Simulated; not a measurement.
# Electron–phonon scattering in ZnNi in the L10 ordering, part 3 of 4

How good a conductor is ZnNi in the L10 ordering when only phonons scatter, and how much computing does the answer need?

DFT PBEsol, scalar-relativistic, plane waves, PAW.

So far, log mean phonon energy ħω_log (meV): step 6 (resistivity: q 2×2×2, k 6×6×6, scattering 12×12×8) 16.8. The relaxed cell has a = 2.659, c = 3.244 Å (conventional setting).

The structure was built from a prototype and need not be the compound's stable phase.

**7. Resistivity: q 3×3×2, k 9×9×8, scattering 12×12×12**

The next rung changes the q mesh, which sets the reach of the force constants and couplings; the k mesh of the density and its response; the scattering mesh, which samples the Fermi surface.

Contents of input.yaml:

```yaml
crystal:
  lattice:
    - [2.6585208629, 0.0, 0.0]
    - [0.0, 2.6585208629, 0.0]
    - [0.0, 0.0, 3.2442095163]
  atoms:
    - { symbol: Ni, position: [0.0, 0.0, 0.0] }
    - { symbol: Zn, position: [0.5, 0.5, 0.5] }
kpoints:
  mp_grid: { grid: [9, 9, 8] }
hamiltonian:
  xc: pbesol
scf:
  occupations: { method: methfessel_paxton, width: 0.2 }
output:
  eigenvalues: true
phonons:
  method: dfpt
  qmesh: [3, 3, 2]
  temperatures: { t_max: 1000, t_step: 50 }
  qpath:
    path:
      - [[0.0, 0.0, 0.0], [0.0, 0.5, 0.0], [0.5, 0.5, 0.0], [0.0, 0.0, 0.0], [0.0, 0.0, 0.5], [0.0, 0.5, 0.5], [0.5, 0.5, 0.5], [0.0, 0.0, 0.5]]
      - [[0.0, 0.5, 0.0], [0.0, 0.5, 0.5]]
      - [[0.5, 0.5, 0.0], [0.5, 0.5, 0.5]]
    npoints: 10
  electrical_resistivity:
    mesh: [12, 12, 12]
    temperatures: [20.0, 50.0, 77.0, 100.0, 150.0, 200.0, 300.0, 400.0, 600.0, 800.0]
```

Launch:

```console
> dft run input.yaml --threads 4 --pin off --max-ram 8192MiB --backend cpu --events-out ev --progress --plain --runs-dir out
```

Numbers of over 12 decimals in the logs are rounded to 6 here.

What it wrote:

```text
[...]
Crystal: 2 atoms, lattice volume = 22.929 Å³
Basis set: ecut = 420 eV, 455 PW (Γ), exchange–correlation on 36×36×48 points (8 copies of the dense FFT grid, shifted against one another)
Bands: 19, of which v1, the nominal top of the filled ones, is band 15 counted from 1 (14 counted from 0)
Symmetry: 16 space group operations
k-points: 75 of 648
[...]
400.00      5.9798e0              no      7.1998e0      7.1998e0      3.5400e0        6.3651e0          5.2229e0
    600.00      9.1634e0              no      1.1030e1      1.1030e1      5.4305e0        9.7557e0          8.0268e0
    800.00      1.2365e1              no      1.4868e1      1.4868e1      7.3602e0        1.3195e1          1.0859e1
[...]
vibrations of 18 cells: unjudged by the run; compare a larger repeat
[...]
[key lines of the parts left out:]
SCF converged after 8 iterations
Free energy (F): -9086.424125 eV
Fermi energy:    15.842596 eV
```

Run time: 2.1 min. Hardware: 4 threads of Intel Xeon Platinum 8259CL at 2.50GHz (Skylake/Cascade Lake), shared host; peak memory 0.93 GiB; 7.8 min of CPU time.

This step gave:

| Item | Value |
| --- | --- |
| zero point energy | 0.06846 eV/cell |
| highest frequency, solved or plainly interpolated | 279.3 cm⁻¹ |
| Debye temperature (second moment) | 357 K |
| resistivity at 300 K | 4.375 μΩ cm, mean of the axes |
| coupling constant λ | 0.1155 |
| density of states at the Fermi level | 0.2809 states/eV a spin and cell |
| log mean phonon energy ħω_log | 18.06 meV |
| transport coupling constant λ_tr | 0.1308, 0.1308, 0.147 (xx, yy, zz) |
| Drude plasma energy | 5.223, 5.223, 7.678 eV (xx, yy, zz) |
| resistivity times mean free path | 13.93, 13.93, 6.732 × 10⁻¹⁶ Ω m² (xx, yy, zz) |
| second-moment phonon energy ħω₂ | 20.37 meV, from the broadened α²F curve |
| coupling λ by branch | 0.0379, 0.0253, 0.0178, 0.0169, 0.00928, 0.0084 (branches by rank of frequency) |

The Eliashberg function α²F has structure finer than the step of the table below, so its rows give means over 1 meV, whole bins alone (the curve runs from 0.135 to 34.5 meV). Peaks (meV: height): α²F 17.2: 0.0749, 18.8: 0.088, 21.5: 0.0856, 26.4: 0.0594, 31.0: 0.0655; α²F tr 17.2: 0.122, 18.8: 0.133, 22.0: 0.0848, 26.4: 0.061, 31.5: 0.0652.

The Eliashberg function α²F by phonon energy; means over each step:

```tsv
phonon energy (meV)	α²F	α²F tr
2	0	0
3	8.5e-5	0
4	4.5e-4	7.3e-5
5	9.0e-4	2.2e-4
6	0.00146	4.8e-4
7	0.00232	0.00105
8	0.00365	0.00209
9	0.00666	0.00528
10	0.0167	0.0174
11	0.0306	0.0362
12	0.0323	0.0408
13	0.0343	0.0462
14	0.0368	0.0515
15	0.0429	0.0634
16	0.0561	0.0882
17	0.0714	0.116
18	0.0578	0.0913
19	0.0776	0.112
20	0.0517	0.0618
21	0.0483	0.0475
22	0.0783	0.0763
23	0.0456	0.0388
24	0.0378	0.0287
25	0.0519	0.0407
26	0.0527	0.0484
27	0.0427	0.0366
28	0.0384	0.0309
29	0.0264	0.0238
30	0.0401	0.0365
31	0.0624	0.0615
32	0.0470	0.0468
33	0.0172	0.0196
```

Some states were left unconverged by the eigensolver. By its own test the run is not converged in the mesh. λ = 0.116 and 4.38 μΩ cm at 300 K, against 0.125 and 4.78 in the run with q 2×2×2, k 6×6×6, scattering 12×12×8 (-7.5 % and -8.5 %). The run's own test puts 27 % between its two finest meshes on the component of the resistivity at 300 K that moves most, more than that change. By the run's own test λ moves by 9 % between its two finest scattering meshes.

**8. Electron–phonon run, another input**

A lower cutoff would make every step cheaper, so it is tried.

input.yaml, the sections that differ from step 7:

```yaml
kpoints:
  mp_grid: { grid: [6, 6, 6] }
scf:
  occupations: { method: methfessel_paxton, width: 0.2 }
  max_iter: 80
basis:
  ecutwfc: 60.0
phonons:
  method: dfpt
  qmesh: [2, 2, 2]
  temperatures: { t_max: 1000, t_step: 50 }
  qpath:
    path:
      - [[0.0, 0.0, 0.0], [0.0, 0.5, 0.0], [0.5, 0.5, 0.0], [0.0, 0.0, 0.0], [0.0, 0.0, 0.5], [0.0, 0.5, 0.5], [0.5, 0.5, 0.5], [0.0, 0.0, 0.5]]
      - [[0.0, 0.5, 0.0], [0.0, 0.5, 0.5]]
      - [[0.5, 0.5, 0.0], [0.5, 0.5, 0.5]]
    npoints: 10
  electrical_resistivity:
    mesh: [12, 12, 8]
    temperatures: [20.0, 50.0, 77.0, 100.0, 150.0, 200.0, 300.0, 400.0, 600.0, 800.0]
  electron_occupations: "off"
# crystal, hamiltonian, output: as in step 7
```

What it wrote:

```text
Warning: basis.ecutwfc = 60 eV is below the records' recommended 420 eV, and the density's cutoff is lower with it unless basis.ecutrho_ratio is high enough to keep the records' density cutoff: compare with a run at a higher cutoff
Engine: dft, x86_64-unknown-linux-gnu
Pseudopotentials: kind: paw
Pseudopotential: Ni, paw, valence charge 18, recommended cutoff 420 eV (normal), Ni.paw
Pseudopotential: Zn, paw, valence charge 12, recommended cutoff 420 eV (normal), Zn.paw
Functional definition: PBEsol
  exchange = pbesol_x
  correlation = pbesol_c
Error: NSCF n_bands = 19 exceeds the smallest per-k basis n_pw = 18 of the NSCF mesh; raise basis.ecutwfc or lower the requested band count
```

Elapsed: 0.54 s, on 4 threads; peak memory 0.25 GiB.

The program refused the input before any cycle.

The program's message: “NSCF n_bands = 19 exceeds the smallest per-k basis n_pw = 18 of the NSCF mesh; raise basis.ecutwfc or lower the requested band count”

The change that led to it: ecut = 60.

The input has a cutoff far too low; the first mend is to go back to the cutoff that the potentials need.

**9. Resistivity: shifted k mesh, finite displacements, step 0.02 Å**

Finite displacements in a supercell are the other road to force constants and couplings; here with the base functional.

input.yaml, the sections that differ from step 8:

```yaml
kpoints:
  mp_grid: { grid: [6, 6, 6], shift: [0.5, 0.5, 0.5] }
scf:
  occupations: { method: methfessel_paxton, width: 0.2 }
phonons:
  method: fd
  supercell: [2, 2, 2]
  temperatures: { t_max: 1000, t_step: 50 }
  qpath:
    path:
      - [[0.0, 0.0, 0.0], [0.0, 0.5, 0.0], [0.5, 0.5, 0.0], [0.0, 0.0, 0.0], [0.0, 0.0, 0.5], [0.0, 0.5, 0.5], [0.5, 0.5, 0.5], [0.0, 0.0, 0.5]]
      - [[0.0, 0.5, 0.0], [0.0, 0.5, 0.5]]
      - [[0.5, 0.5, 0.0], [0.5, 0.5, 0.5]]
    npoints: 10
  electrical_resistivity:
    mesh: [12, 12, 8]
    temperatures: [20.0, 50.0, 77.0, 100.0, 150.0, 200.0, 300.0, 400.0, 600.0, 800.0]
  electron_occupations: "off"
  amplitude: 0.02
# crystal, hamiltonian, output: as in step 8
# basis: removed
```

What it wrote:

```text
[...]
Crystal: 16 atoms, lattice volume = 183.434 Å³
Basis set: ecut = 420 eV, 3557 PW (Γ), exchange–correlation on 72×72×90 points (8 copies of the dense FFT grid, shifted against one another)
Bands: 152, of which v1, the nominal top of the filled ones, is band 120 counted from 1 (119 counted from 0)
Symmetry: 128 space group operations
k-points: 6 of 27
[...]
SCF iter   1: F=—  HF=-72691.467808 eV  |F-HF|=—  |Δ(HF+E_count)|=         —  Δρ=1.07e-6  dr2=6.36e-10  ethr=4.17e-12  ⟨swp⟩=3.0  Hψ=2271  notcnv=0  defer=12
[...]
SCF iter   2: F=-72691.467808 eV  HF=-72691.467808 eV  |F-HF|=4.37e-11  |Δ(HF+E_count)|=  2.76e-10  S|Δr|=    0.00e0  Δρ=6.01e-7  dr2=2.57e-10  ethr=1.00e-12  ⟨swp⟩=6.5  Hψ=3090  notcnv=0
SCF 1 converged in 2 iterations: F = -72691.467808 eV  dr2 = 2.57e-10
[...]
Crystal: 2 atoms, lattice volume = 22.929 Å³
Basis set: ecut = 420 eV, 455 PW (Γ), exchange–correlation on 36×36×48 points (8 copies of the dense FFT grid, shifted against one another)
Bands: 19, of which v1, the nominal top of the filled ones, is band 15 counted from 1 (14 counted from 0)
Symmetry: 16 space group operations
k-points: 40 of 216
[...]
SCF iter   5: F=-9086.415328 eV  HF=-9086.415328 eV  |F-HF|=6.46e-9  |Δ(HF+E_count)|=   9.08e-8  S|Δr|=    0.00e0  Δρ=7.38e-6  dr2=4.69e-9  ethr=3.33e-10  ⟨swp⟩=4.4  Hψ=2731  notcnv=0
SCF 2 converged in 5 iterations: F = -9086.415328 eV  dr2 = 4.69e-9
[...]
Symmetry: 2 space group operations
k-points: 10 of 27 (time reversal used)
[...]
SCF iter   9: F=-72691.466195 eV  HF=-72691.466195 eV  |F-HF|=2.91e-11  |Δ(HF+E_count)|=  4.37e-11  S|Δr|=    0.00e0  Δρ=1.08e-7  dr2=1.38e-11  ethr=1.00e-12  ⟨swp⟩=4.6  Hψ=5227  notcnv=0
SCF 3 converged in 9 iterations: F = -72691.466195 eV  dr2 = 1.38e-11
[...]
SCF iter   8: F=-72691.466032 eV  HF=-72691.466032 eV  |F-HF|=7.28e-11  |Δ(HF+E_count)|=  4.37e-11  S|Δr|=    0.00e0  Δρ=2.32e-7  dr2=8.15e-11  ethr=1.00e-12  ⟨swp⟩=5.6  Hψ=5807  notcnv=0
SCF 4 converged in 8 iterations: F = -72691.466032 eV  dr2 = 8.15e-11
[...]
SCF iter   6: F=-72691.466032 eV  HF=-72691.466032 eV  |F-HF|=5.82e-11  |Δ(HF+E_count)|=  5.82e-11  S|Δr|=    0.00e0  Δρ=1.08e-7  dr2=1.67e-11  ethr=1.00e-12  ⟨swp⟩=5.1  Hψ=5841  notcnv=0
SCF 5 converged in 6 iterations: F = -72691.466032 eV  dr2 = 1.67e-11
[...]
k-points: 18 of 216
[...]
SCF iter   1: F=—  HF=-9086.443618 eV  |F-HF|=—  |Δ(HF+E_count)|=         —  Δρ=2.26e-2  dr2=7.10e-2  ethr=1.77e-3  ⟨swp⟩=4.7  Hψ=1461  notcnv=0
[...]
SCF iter   7: F=-9086.433476 eV  HF=-9086.433476 eV  |F-HF|=5.82e-11  |Δ(HF+E_count)|=   2.58e-9  S|Δr|=    0.00e0  Δρ=1.16e-6  dr2=6.78e-11  ethr=3.33e-12  ⟨swp⟩=3.5  Hψ=968  notcnv=0
SCF 6 converged in 7 iterations: F = -9086.433476 eV  dr2 = 6.78e-11
[...]
SCF converged after 2 iterations
[...]
Free energy (F): -72691.467808 eV
[...]
Internal energy: -72691.460894 eV  (E = F + TS)
E sigma→0 (E₀):  -72691.466080 eV
Entropy (-TS):   -0.006915 eV (-0.432 meV/atom)
Fermi energy:    15.784890 eV
[...]
--- Band table (eV; the first three rows and the last of 6) ---
  k-point 0: bands = [... 116 lower, 15.1026, 15.1479, 15.1764, 15.3884, 15.7934, 15.7934, 16.6484, 16.6484, ... 28 higher]
  k-point 1: bands = [... 116 lower, 15.3275, 15.3275, 16.2626, 16.2626, 16.4040, 16.4040, 16.6304, 16.6304, ... 28 higher]
  k-point 2: bands = [... 116 lower, 15.0022, 15.0022, 15.4877, 15.4877, 16.1840, 16.1840, 16.9795, 16.9795, ... 28 higher]
  k-point 5: bands = [... 116 lower, 14.6278, 14.6278, 14.6278, 14.6278, 18.7415, 18.7415, 18.7415, 18.7415, ... 28 higher]
--- Phonons: 3 displaced members + reference (amplitude 0.02 Å, Σ member SCF iterations 23) ---
  symmetry images taken by strict's conditions (phonons.symmetry_images: auto; settled by the scattering of the electrons by the phonons, which is asked for)
  ASR residual: 2.056e-4 → 0.000e0 eV/Å²; symmetrization residual: 1.129e-4 eV/Å²
  largest component of a force at the reference: 7.1e-28 eV/Å
  ASR residual per site (eV/Å²): 2.06e-4 1.96e-4
  Γ frequencies (cm⁻¹): 0.00 0.00 0.00 223.69 223.69 266.26
[...]
--- Electrical resistivity: potentials and phonons of a 2×2×2 supercell ---
[...]
at the Fermi level of each mesh (of a tensor a third of its trace):
[...]
12×12×8                     0.2808              6.1382    0.1182    0.1431          18.019
          6×6×4                     0.2947              5.5547    0.1088    0.1622          18.611
  resistivity on the deck's mesh, µΩ·cm:
[...]
20.00     2.1212e-3              no     2.3145e-3     2.3145e-3     1.7347e-3       6.1402e-3         2.8323e-3
     50.00     1.4983e-1              no     1.7005e-1     1.7005e-1     1.0940e-1       2.5381e-1         1.4427e-1
     77.00     5.5389e-1              no     6.4184e-1     6.4184e-1     3.7799e-1       7.1235e-1         4.8148e-1
    100.00     9.8239e-1              no      1.1492e0      1.1492e0     6.4867e-1        1.1528e0         8.4029e-1
    150.00      1.9213e0              no      2.2653e0      2.2653e0      1.2332e0        2.1155e0          1.6511e0
    200.00      2.8135e0              no      3.3250e0      3.3250e0      1.7905e0        3.0485e0          2.4331e0
    300.00      4.5143e0              no      5.3415e0      5.3415e0      2.8601e0        4.8527e0          3.9273e0
    400.00      6.1707e0              no      7.3016e0      7.3016e0      3.9087e0        6.6218e0          5.3822e0
    600.00      9.4575e0              no      1.1180e1      1.1180e1      6.0131e0        1.0146e1          8.2732e0
    800.00      1.2765e1              no      1.5064e1      1.5064e1      8.1688e0        1.3721e1          1.1193e1
[...]
vibrations of 8 cells: unjudged by the run; compare a larger repeat
[...]
```

Run time: 60 s. Hardware: 4 threads; peak memory 1 GiB; 3.7 min of CPU time.

Numbers from this step:

```
zero point energy                    : 0.06868 eV/cell
Debye temperature (second moment)    : 358 K
resistivity at 300 K                 : 4.514 μΩ cm, mean of the axes
coupling constant λ                  : 0.1182
density of states at the Fermi level : 0.2808 states/eV a spin and cell
log mean phonon energy ħω_log        : 18.02 meV
transport coupling constant λ_tr     : 0.1339, 0.1339, 0.1615 (xx, yy, zz)
Drude plasma energy                  : 5.213, 5.213, 7.66 eV (xx, yy, zz)
resistivity times mean free path     : 13.75, 13.75, 6.986 × 10⁻¹⁶ Ω m² (xx, yy, zz)
second-moment phonon energy ħω₂      : 20.43 meV, from the broadened α²F curve
coupling λ by branch                 : 0.0405, 0.0248, 0.0175, 0.0169, 0.0096, 0.00883 (branches by rank of frequency)
```

Resistivity, by row:

```tsv
T (K)	ρ_xx (μΩ cm)	ρ_yy	ρ_zz	ρ by Ziman's lowest order, mean	ρ by relaxation times, mean	within 2 % of the coarser mesh
20	0.002314	0.002314	0.001735	0.00614	0.002832	no
50	0.1701	0.1701	0.1094	0.2538	0.1443	no
77	0.6418	0.6418	0.378	0.7124	0.4815	no
100	1.149	1.149	0.6487	1.153	0.8403	no
150	2.265	2.265	1.233	2.116	1.651	no
200	3.325	3.325	1.791	3.048	2.433	no
300	5.341	5.341	2.86	4.853	3.927	no
400	7.302	7.302	3.909	6.622	5.382	no
600	11.18	11.18	6.013	10.15	8.273	no
800	15.06	15.06	8.169	13.72	11.19	no
```

By its own test the run is not converged in the mesh. λ = 0.118 and 4.51 μΩ cm at 300 K, against 0.125 and 4.78 in the run with q 2×2×2, k 6×6×6, scattering 12×12×8 (-5.3 % and -5.6 %). The run's own test puts 85 % between its two finest meshes on the component of the resistivity at 300 K that moves most, more than that change; on the next coarser mesh the mean ρ changes by -7.1 % between the two runs, against -5.6 % on the finest.

**10. Resistivity: q 4×4×3, k 12×12×9, scattering 16×16×12**

The next rung changes the q mesh, which sets the reach of the force constants and couplings; the k mesh of the density and its response; the scattering mesh, which samples the Fermi surface; the phonon self-energy between the q points, now taken in.

input.yaml, the sections that differ from step 9:

```yaml
kpoints:
  mp_grid: { grid: [12, 12, 9] }
phonons:
  method: dfpt
  qmesh: [4, 4, 3]
  temperatures: { t_max: 1000, t_step: 50 }
  qpath:
    path:
      - [[0.0, 0.0, 0.0], [0.0, 0.5, 0.0], [0.5, 0.5, 0.0], [0.0, 0.0, 0.0], [0.0, 0.0, 0.5], [0.0, 0.5, 0.5], [0.5, 0.5, 0.5], [0.0, 0.0, 0.5]]
      - [[0.0, 0.5, 0.0], [0.0, 0.5, 0.5]]
      - [[0.5, 0.5, 0.0], [0.5, 0.5, 0.5]]
    npoints: 10
  electrical_resistivity:
    mesh: [16, 16, 12]
    temperatures: [20.0, 50.0, 77.0, 100.0, 150.0, 200.0, 300.0, 400.0, 600.0, 800.0]
# crystal, hamiltonian, scf, output: as in step 9
```

What it wrote:

```text
[...]
Crystal: 2 atoms, lattice volume = 22.929 Å³
Basis set: ecut = 420 eV, 455 PW (Γ), exchange–correlation on 36×36×48 points (8 copies of the dense FFT grid, shifted against one another)
Bands: 19, of which v1, the nominal top of the filled ones, is band 15 counted from 1 (14 counted from 0)
Symmetry: 16 space group operations
k-points: 140 of 1296
[...]
600.00      9.0244e0              no      1.0673e1      1.0673e1      5.7275e0        9.6453e0          7.9506e0
    800.00      1.2171e1              no      1.4382e1      1.4382e1      7.7485e0        1.3031e1          1.0748e1
[...]
vibrations of 48 cells: unjudged by the run; compare a larger repeat
[...]
at the force constants' own smearing the fine mesh and the k-points of their solves give squared frequencies that differ by 2.2 % of the larger at the most, at (0, 0.25, 0.3333)
[key lines of the parts left out:]
SCF converged after 8 iterations
Free energy (F): -9086.429548 eV
Fermi energy:    15.785471 eV
```

Wall time 13 min (4 threads); peak memory 5.2 GiB.

Numbers from this step:

* zero point energy: 0.06839 eV/cell
* highest frequency, solved or plainly interpolated: 278.2 cm⁻¹
* Debye temperature (second moment): 357 K
* resistivity at 300 K: 4.324 μΩ cm, mean of the axes
* coupling constant λ: 0.1213
* density of states at the Fermi level: 0.284 states/eV a spin and cell
* log mean phonon energy ħω_log: 17.22 meV
* transport coupling constant λ_tr: 0.1353, 0.1353, 0.1548 (xx, yy, zz)
* Drude plasma energy: 5.378, 5.378, 7.646 eV (xx, yy, zz)
* resistivity times mean free path: 13.14, 13.14, 6.839 × 10⁻¹⁶ Ω m² (xx, yy, zz)
* second-moment phonon energy ħω₂: 19.98 meV, from the broadened α²F curve
* coupling λ by branch: 0.0444, 0.0244, 0.017, 0.0174, 0.00978, 0.00833 (branches by rank of frequency)

(Continued in part 4 of 4.)

[Logs are printed without paths, hosts, clocks, repeated set-up lines and the standing remarks that a program may print on its own settings, such as how far it seeks lower states.]

[Hosts, paths, dates, database ids (printed as entryN), source tags and the programs' standing remarks are cut or masked in the printed files.]
